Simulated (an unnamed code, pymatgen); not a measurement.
# What does ZnSn2P2 look like in a diffractometer?

Space group I4/mmm (no. 139), a = 5.4138 Å, c = 7.3850 Å.

```
site  atom    x  y       z
  4d    Sn  1/2  0     1/4
  2a    Zn    0  0       0
  4e     P    0  0  0.3089
```

A made-up structure: cell and coordinates come from a PBEsol relaxation of a made-up starting structure.

Q: Which lines appear with Cu Kα (mean) X-rays, λ = 1.54184 Å between 5° and 105°, and how strong are they (lines of intensity 1 or more; no thermal factor)?

```
 2θ (°)   d (Å)      I       hkl
 20.339  4.3663   11.2       101
 23.236  3.8281   18.3       110
 24.102  3.6925   37.5       002
 33.093  2.7069  100.0       200
 33.725  2.6577   96.2       112
 39.156  2.3006    4.5       211
 40.244  2.2409   13.2       103
 41.357  2.1831   34.6       202
 47.502  1.9141   35.1       220
 49.361  1.8463   11.4       004
 53.053  1.7262   11.3       213
 53.526  1.7120    4.2       310
 53.958  1.6993   15.5       222
 55.237  1.6630    8.5       114
 59.518  1.5532   36.4       312
 60.720  1.5253   23.9       204
 63.193  1.4714    1.0       321
 63.969  1.4554    3.1       303
 69.444  1.3535   10.9       400
 70.922  1.3288   14.9       224
 73.940  1.2819    4.1       323
 74.696  1.2708    6.0       402
 75.774  1.2554    6.8       314
 79.111  1.2106   15.1       420
 79.465  1.2061    7.7       332
 82.282  1.1718   12.0       116
 83.430  1.1585    3.0       413
 84.161  1.1503    8.9       422
 86.951  1.1204    1.6       206
 89.862  1.0916    8.2       404
 94.514  1.0497    2.1       334
 96.259  1.0353    1.4       226
 98.141  1.0204   10.1       512
 99.196  1.0124   14.3       424
100.961  0.9994   17.0       316
102.123  0.9911    3.2  433, 503
```

The strongest lines are 200 at 33.09°, 112 at 33.73° and 002 at 24.10°. These are simulated lines (pymatgen; kinematic powder X-ray diffraction, neutral independent atoms without anomalous dispersion, Lorentz-polarisation factor of an unpolarised beam without monochromator). The library's third form-factor coefficient of Sn was corrected from 2.118 to 2.78.

Intensity goes as |F|² × multiplicity × Lorentz-polarisation factor, with F = Σ f exp(−B s²) × Σ exp 2πi(hx + ky + lz) over the elements, s = sin θ/λ (f in electrons):

| hkl | s (Å⁻¹) | Sn: f·T × phase sum | Zn: f·T × phase sum | P: f·T × phase sum | abs F | m | LP | I |
| --- | --- | --- | --- | --- | --- | --- | --- | --- |
| 200 | 0.185 | 41.23 × (4.00) | 24.86 × (2.00) | 10.70 × (4.00) | 257.4 | 4 | 21.9 | 100.0 |
| 220 | 0.261 | 36.81 × (4.00) | 22.07 × (2.00) | 9.15 × (4.00) | 228.0 | 4 | 9.8 | 35.1 |
| 211 | 0.217 | 39.31 × (0.00) | 23.67 × (2.00) | 9.96 × (-1.45) | 32.9 | 16 | 15.1 | 4.5 |

For 200, |F| is 100 % of what all atoms in phase would give; for 211 it is 13 %.

Q: Which lines appear with neutrons of λ = 1.594 Å between 0° and 110°, and how strong are they (lines of intensity 1 or more; no thermal factor)?

```csv
2θ (°),d (Å),I,hkl
21.035,4.3663,2.4,101
24.033,3.8281,3.0,110
24.930,3.6925,23.3,002
34.247,2.7069,100.0,200
34.902,2.6577,26.7,112
40.538,2.3006,1.4,211
41.668,2.2409,38.4,103
42.824,2.1831,34.1,202
49.214,1.9141,52.6,220
51.149,1.8463,11.1,004
54.996,1.7262,48.1,213
55.490,1.7120,1.3,310
55.940,1.6993,21.8,222
57.275,1.6630,3.5,114
61.747,1.5532,20.3,312
63.005,1.5253,32.1,204
66.406,1.4554,18.1,303
68.018,1.4249,1.4,105
72.153,1.3535,29.6,400
73.708,1.3288,26.0,224
76.887,1.2819,30.0,323
77.684,1.2708,13.8,402
78.409,1.2609,2.3,215
78.823,1.2554,4.5,314
82.351,1.2106,50.8,420
82.726,1.2061,7.0,332
85.714,1.1718,35.9,116
86.934,1.1585,26.5,413
87.712,1.1503,24.4,422
88.421,1.1430,1.0,305
93.797,1.0916,20.5,404
98.385,1.0530,1.9,325
98.796,1.0497,1.9,334
100.646,1.0355,6.7,107
102.718,1.0204,12.0,512
103.863,1.0124,39.1,424
105.785,0.9994,63.4,316
107.054,0.9911,35.5,"433, 503"
108.615,0.9813,1.9,415
```

The strongest lines are 200 at 34.25°, 316 at 105.78° and 220 at 49.21°. Calculated with pymatgen: kinematic powder neutron diffraction, constant wavelength, bound coherent scattering lengths of natural elements, Lorentz factor 1/(sin² θ cos θ), nuclear scattering alone.

Scattering powers: Sn Z = 50, b = 6.225 fm, Zn Z = 30, b = 5.68 fm and P Z = 15, b = 5.13 fm.

Wall times of the underlying runs (ZnSn2P2), all on 4 threads of Arm Neoverse V2, shared host:

| program | run | level | atoms | k-mesh | cutoff | wall time |
| --- | --- | --- | --- | --- | --- | --- |
| pymatgen | X-ray powder pattern | – | – | – | – | 1.1 s |
| pymatgen | neutron powder pattern | – | – | – | – | 1.2 s |
| unnamed code | cell relaxation | PBEsol | 5 | 9×9×9 | 420 eV | 80 s |

[Logs are printed without paths, hosts, clocks, repeated set-up lines and the standing remarks that a program may print on its own settings, such as how far it seeks lower states.]

[A formula made up here can match a known compound.]
